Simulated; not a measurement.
# BP (honeycomb monolayer): band edges against the vacuum level

Aim: where the band edges of BP (honeycomb monolayer) lie below the vacuum, level by level.

Method: density functionals and G0W0, plane waves, PAW, Coulomb interaction cut off across the vacuum.

Most raw output is cut from this account.

### Step 1. The starting structure

The cell holds 2 atoms: 1 B and 1 P. Its edges and angles: a = 3.213 Å, b = 3.213 Å, c = 23.200 Å, α = 90.0°, β = 90.0°, γ = 120.0°. Vacuum lies along c.

The structure was relaxed with PBE. The runs that relaxed it are not among those shown. The Coulomb interaction is cut off across the vacuum.

### Step 2. PBE, 9×9×1 mesh

Levels along a band path, at the cheap level, show where the edges lie and whether the meshes to come will hold them.

This step: DFT, PBE, plane waves, PAW; PAW set soft_1.

input.yaml reads:

```yaml
crystal:
  lattice:
    - [3.2134492997, 0.0, 0.0]
    - [-1.6067246498, 2.7829287273, 0.0]
    - [0.0, 0.0, 23.2]
  atoms:
    - { symbol: B, position: [0.3333333333, 0.6666666667, 0.4999992744] }
    - { symbol: P, position: [0.6666666667, 0.3333333333, 0.5000007256] }
  periodic: [true, true, false]
kpoints:
  mp_grid: { grid: [9, 9, 1] }
  band_path:
    path:
      - [0, 0, 0]
      - [0.5, 0, 0]
      - [0.3333333333333, 0.3333333333333, 0]
      - [0, 0, 0]
    npoints: 10
hamiltonian:
  xc: pbe
  pseudopotentials: { kind: paw, paw: { folder: soft_1 } }
scf:
  occupations: { method: fermi_dirac, width: 0.02 }
  n_extra_bands: 4
output:
  eigenvalues: true
  write_density: true
  write_potential: true
  elf: true
  volumetric_format: npy
```

The run is started by

```sh
$ dft run input.yaml --threads 4 --pin off --max-ram 17510MiB --backend cpu --events-out ev --progress --plain --runs-dir out
```

Wall time 2.5 s (4 threads of Arm Neoverse V1, shared host); peak memory 0.4 GiB; 8.5 s of CPU time.

This step gave:

```yaml
filled_bands: 4
gap: 0.8926 eV
valence_top_at: K
conduction_bottom_at: K
least_direct_gap: 0.8926 eV
cell_height: 23.2 Å
thickness_between_outer_atoms: 0 Å
ionisation_potential_top_face: 5.120 eV
electron_affinity_top_face: 4.228 eV
```

The gap is direct, at (0.333, 0.333, 0.000).

The planar mean of the electrostatic potential energy by height above the sheet's middle:

```
height above the sheet's middle (Å)  planar mean of the electrostatic potential energy (eV)
                              -6.96                                                       0
                              -6.53                                                       0
                              -6.24                                                       0
                              -5.80                                                       0
                              -5.51                                                       0
                              -5.08                                                 -2.8e-5
                              -4.64                                                 -3.7e-5
                              -4.35                                                 -1.1e-4
                              -3.92                                                 -4.9e-4
                              -3.62                                                -0.00120
                              -3.19                                                -0.00455
                              -2.75                                                 -0.0177
                              -2.46                                                 -0.0434
                              -2.03                                                  -0.164
                              -1.74                                                  -0.394
                              -1.30                                                   -1.46
                              -0.87                                                   -5.23
                              -0.58                                                   -12.0
                              -0.14                                                   -21.8
                               0.14                                                   -21.8
                               0.58                                                   -12.0
                               0.87                                                   -5.23
                               1.30                                                   -1.46
                               1.74                                                  -0.394
                               2.03                                                  -0.164
                               2.46                                                 -0.0434
                               2.75                                                 -0.0177
                               3.19                                                -0.00455
                               3.62                                                -0.00120
                               3.92                                                 -4.9e-4
                               4.35                                                 -1.1e-4
                               4.64                                                 -3.7e-5
                               5.08                                                 -2.8e-5
                               5.51                                                       0
                               5.80                                                       0
                               6.24                                                       0
                               6.53                                                       0
                               6.96                                                       0
```

### Step 3. HSE06, 6×6×1 mesh

The screened hybrid is the usual rung above semilocal functionals: a quarter of exact exchange, cut off beyond a few ångström.

This step: DFT, HSE06, plane waves, PAW; PAW set soft_1.

input.yaml reads:

```yaml
crystal:
  lattice:
    - [3.2134492997, 0.0, 0.0]
    - [-1.6067246498, 2.7829287273, 0.0]
    - [0.0, 0.0, 23.2]
  atoms:
    - { symbol: B, position: [0.3333333333, 0.6666666667, 0.4999992744] }
    - { symbol: P, position: [0.6666666667, 0.3333333333, 0.5000007256] }
  periodic: [true, true, false]
kpoints:
  mp_grid: { grid: [6, 6, 1] }
  band_path:
    path: [[0.0, 0.0, 0.0], [0.5, 0.0, 0.0], [0.3333333333, 0.3333333333, 0.0]]
    npoints: 1
hamiltonian:
  xc: hse06
  pseudopotentials: { kind: paw, paw: { folder: soft_1 } }
scf:
  occupations: { method: fixed }
  n_extra_bands: 4
  convergence: { dr2_threshold: 1.0e-10 }
output:
  eigenvalues: true
```

Elapsed: 15 s, on 4 threads; peak memory 0.83 GiB; 53 s of CPU time.

This step gave:

```yaml
gap: 1.359 eV
valence_top_at: K
conduction_bottom_at: K
least_direct_gap: 1.359 eV
cell_height: 23.2 Å
thickness_between_outer_atoms: 0 Å
ionisation_potential_top_face: 5.437 eV
electron_affinity_top_face: 4.078 eV
exact_exchange_fraction: 0.25
```

The gap stands +0.47 eV against PBE.

### Step 4. PBE0, 6×6×1 mesh

PBE0 differs from HSE06 by long-range exchange, so the pair shows what that tail is worth.

This step: DFT, PBE0, plane waves, PAW; PAW set soft_1.

input.yaml: that of step 3 with these lines changed.

```diff
@@ -15,3 +15,3 @@
 hamiltonian:
-  xc: hse06
+  xc: pbe0
   pseudopotentials: { kind: paw, paw: { folder: soft_1 } }
@@ -20,3 +20,2 @@
   n_extra_bands: 4
-  convergence: { dr2_threshold: 1.0e-10 }
 output:
```

Elapsed: 14 s, on 4 threads; peak memory 0.82 GiB.

This step gave:

- gap: 1.969 eV
- valence top at: K
- conduction bottom at: K
- least direct gap: 1.969 eV
- ionisation potential (top face): 5.747 eV
- electron affinity (top face): 3.778 eV

The gap stands +1.08 eV against PBE.

### Step 5. G0W0@PBE, 70 bands, 6×6×1 mesh

Now the one-shot GW correction: screening in the RPA, then the self-energy of the levels asked for. This step takes PAW set soft_1 files.

This step: G0W0 on PBE, plane waves, PAW; PAW set soft_1.

input.yaml reads:

```yaml
crystal:
  lattice:
    - [3.2134492997, 0.0, 0.0]
    - [-1.6067246498, 2.7829287273, 0.0]
    - [0.0, 0.0, 23.2]
  atoms:
    - { symbol: B, position: [0.3333333333, 0.6666666667, 0.4999992744] }
    - { symbol: P, position: [0.6666666667, 0.3333333333, 0.5000007256] }
  periodic: [true, true, false]
kpoints:
  mp_grid: { grid: [6, 6, 1] }
hamiltonian:
  xc: pbe
  pseudopotentials: { kind: paw, paw: { folder: soft_1 } }
scf:
  occupations: { method: fixed }
gw:
  n_empty_bands: 66
  ecut_chi: 27.0
  qp_bands: [v2, c2]
  qp_kpoints: band_edges
  screening: { model: contour_deformation }
```

The job ended after 5.5 s (4 threads; peak memory 0.51 GiB).

Numbers from this step:

```
bands summed                                 : 70
plane waves in the screening matrix          : 85
G0W0 gap on the mesh                         : 1.355 eV
k of the valence top                         : 0.3333, 0.3333, 0
k of the conduction bottom                   : 0.3333, 0.3333, 0
starting gap on the mesh                     : 0.8803 eV
least direct G0W0 gap on the computed points : 1.355 eV
```

The gap on the mesh goes from 0.88 eV to 1.35 eV, a correction of +0.47 eV. Between the two edge states, bare exchange in place of the xc potential would open the gap by 4.51 eV, and correlation takes back 4.03 eV.

### Step 6. G0W0@PBE, 190 bands, 6×6×1 mesh

Another rung: the empty bands reach about as high as the screening cutoff, so the two stay in balance.

input.yaml: that of step 5 with these lines changed.

```diff
@@ -17,4 +17,4 @@
 gw:
-  n_empty_bands: 66
-  ecut_chi: 27.0
+  n_empty_bands: 186
+  ecut_chi: 54.0
   qp_bands: [v2, c2]
```

It took 20 s on 4 threads; peak memory 1.1 GiB; 73 s of CPU time.

This step gave:

```
bands summed                                 : 190
plane waves in the screening matrix          : 165
G0W0 gap on the mesh                         : 1.370 eV
k of the valence top                         : 0.3333, 0.3333, 0
k of the conduction bottom                   : 0.3333, 0.3333, 0
starting gap on the mesh                     : 0.8803 eV
least direct G0W0 gap on the computed points : 1.370 eV
```

Against the run with 6×6×1 mesh, 66 empty bands, screening to 27 eV, PAW set soft_1 files, the gap moves by +0.015 eV.

### Step 7. G0W0@PBE, 406 bands, 6×6×1 mesh

input.yaml: that of step 6 with these lines changed.

```diff
@@ -16,5 +16,6 @@
   occupations: { method: fixed }
+  convergence: { dr2_threshold: 1.0e-10 }
 gw:
-  n_empty_bands: 186
-  ecut_chi: 54.0
+  n_empty_bands: 402
+  ecut_chi: 90.0
   qp_bands: [v2, c2]
```

The job ended after 91 s (4 threads; peak memory 2.7 GiB; 5.8 min of CPU time).

This step gave:

```
bands summed                                 : 406
plane waves in the screening matrix          : 425
G0W0 gap on the mesh                         : 1.384 eV
k of the valence top                         : 0.3333, 0.3333, 0
k of the conduction bottom                   : 0.3333, 0.3333, 0
starting gap on the mesh                     : 0.8803 eV
least direct G0W0 gap on the computed points : 1.384 eV
```

Against the run with 6×6×1 mesh, 186 empty bands, screening to 54 eV, PAW set soft_1 files, the gap moves by +0.014 eV.

### Step 8. G0W0@PBE, 742 bands, 6×6×1 mesh

input.yaml: that of step 7 with these lines changed.

```diff
@@ -16,6 +16,5 @@
   occupations: { method: fixed }
-  convergence: { dr2_threshold: 1.0e-10 }
 gw:
-  n_empty_bands: 402
-  ecut_chi: 90.0
+  n_empty_bands: 738
+  ecut_chi: 135.0
   qp_bands: [v2, c2]
```

The job ended after 5.4 min (4 threads; peak memory 6.3 GiB; 20 min of CPU time).

Numbers from this step:

```
bands summed                                 : 742
plane waves in the screening matrix          : 661
G0W0 gap on the mesh                         : 1.394 eV
k of the valence top                         : 0.3333, 0.3333, 0
k of the conduction bottom                   : 0.3333, 0.3333, 0
starting gap on the mesh                     : 0.8803 eV
least direct G0W0 gap on the computed points : 1.394 eV
```

Against the run with 6×6×1 mesh, 402 empty bands, screening to 90 eV, PAW set soft_1 files, the gap moves by +0.009 eV.

### Step 9. Edges on one scale

Energies in eV below the vacuum level of the top face. Times are wall times on 4 threads of Arm Neoverse V1, shared host, good to a factor of about two.

| level | mesh | ionisation potential | electron affinity | difference | time |
| --- | --- | --- | --- | --- | --- |
| PBE | 9×9×1 | 5.12 | 4.23 | 0.89 | 2.5 s |
| HSE06 | 6×6×1 | 5.44 | 4.08 | 1.36 | 15 s |
| PBE0 | 6×6×1 | 5.75 | 3.78 | 1.97 | 14 s |
| G0W0@PBE, 70 bands | 6×6×1 | 4.96 | 3.60 | 1.35 | 5.5 s |
| G0W0@PBE, 190 bands | 6×6×1 | 5.24 | 3.87 | 1.37 | 20 s |
| G0W0@PBE, 406 bands | 6×6×1 | 5.41 | 4.02 | 1.38 | 91 s |
| G0W0@PBE, 742 bands | 6×6×1 | 5.49 | 4.10 | 1.39 | 5.4 min |

### Step 10. What came out

| Item | Value |
| --- | --- |
| PBE | IP 5.12 eV, EA 4.23 eV |
| HSE06 | IP 5.44 eV, EA 4.08 eV |
| PBE0 | IP 5.75 eV, EA 3.78 eV |
| G0W0@PBE, 742 bands (short of the band limit) | IP 5.49 eV, EA 4.10 eV |
| estimated G0W0 limit | IP 5.60 eV, EA 4.19 eV |
| known limits | not at the basis limit; coarse mesh for a sheet |

From 70 to 742 bands the ionisation potential grows by +0.53 eV while the gap changes by +0.04 eV. A line in one over the bands estimates limits of 5.60 eV and 4.19 eV; the pair below gives 5.55 eV for the first. Absolute G0W0 levels, the valence edge above all, usually converge more slowly with bands than the gap, and all values hold for this one mesh. The mesh in the plane is coarse for a sheet; gap and any exciton binding can still move on denser ones.

[Paths, hosts, dates, memory and timing lines, banners, echoed tables and standing remarks are left out of the program output.]

[Logs are printed without paths, hosts, clocks, repeated set-up lines and the standing remarks that a program may print on its own settings, such as how far it seeks lower states.]

[Runs of the session that timed out or met a known fault of the program may be left out.]

[Cells called generated may have been cut or substituted from an entry of the Crystallography Open Database or the Materials Project.]

[Hosts, paths, dates, database ids (printed as entryN), source tags and the programs' standing remarks are cut or masked in the printed files.]
